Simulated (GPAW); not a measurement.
# Pb chain with an H atom on top of one atom: current against bias, fitted and tested on a withheld row

System: Pb chain with an H atom on top of one atom, 11 Pb and 1 H in the cell. Cell as run: a = 9.000, b = 9.000, c = 31.900 Å, angles 90.0, 90.0, 90.0°, 12 atoms. From the study “A Pb chain with an H atom on top of one atom: converging a transmission”.

Method: GPAW LCAO, PAW setups; Landauer transmission from Green's functions with principal layers (ASE), zero bias; GPAW LCAO, PAW setups; Landauer transmission from Green's functions with principal layers (ASE), zero bias (GPAW 26.7.0). Settings shared by all rows: szp(dzp) basis, LDA, grid spacing 0.2 Å, smearing width 0.1 eV, energies (-3, 3, 0.075) eV, broadening 0.0001 eV, 1×1×3 SCF mesh, 13 k-points along the leads, period 8.7 Å, temperature 300 K. The geometry was built from estimated bond lengths and not relaxed, so the numbers describe this model structure. The run had no spin polarisation, so a magnetic state, which chains and small molecules with open shells often have, wasn't tested. Spin-orbit coupling is left out, which matters for the heavy atoms here. The currents use the zero-bias T(E) throughout, which holds only while the bias is small against the distance to the nearest feature.

Current through one cell, from the zero-bias transmission. not self-consistent under bias; the bias window is split evenly.

Results; the value marked ? is withheld:

| bias (V) | current (μA) |
| --- | --- |
| 0.1 | 17.2 |
| 0.2 | 34.3 |
| 0.5 | ? |
| 1 | 168.4 |
| 1.5 | 239.9 |
| 2 | 300.6 |

Q: Fit the rows given and predict the current at bias = 0.5 V.

**Law.** With a transmission fixed at zero bias and a window split evenly, the current is odd in the bias: the first term is the conductance and the next ones follow the change of the transmission across the window. In symbols, I = c1 V + c3 V³ + c5 V⁵, with current in μA.

**Fit.** Least squares on 5 rows gives c1 = 175.005, c3 = -7.24 and c5 = 0.26492.

| bias (V) | computed | fit | computed − fit |
| --- | --- | --- | --- |
| 0.1 | 17.2 | 17.49 | -0.29 |
| 0.2 | 34.3 | 34.94 | -0.64 |
| 1 | 168.4 | 168.03 | 0.37 |
| 1.5 | 239.9 | 240.08 | -0.18 |
| 2 | 300.6 | 300.57 | 0.03 |

In this fit the linear term is a conductance of 2.26 G₀ (G₀ = 77.48 μS).

**Prediction.** At bias = 0.5 V the law predicts 86.61 μA. The computed value is 85.4 μA, 1.21 below the prediction (1.4 % of it). The row lies between fitted rows, so this is an interpolation. The miss is 3.3 times the rms residual of the fit, 0.37.

Cost of the run (GPAW, transmission, LDA, LCAO, HPb11, 12 atoms, k-mesh 1×1×3, basis szp(dzp), transverse mesh 1×1): 42 s of wall time on 2 threads of Intel Xeon 6975P-C (Granite Rapids), shared host.

[Hosts, paths, dates, database ids (printed as entryN), source tags and the programs' standing remarks are cut or masked in the printed files.]
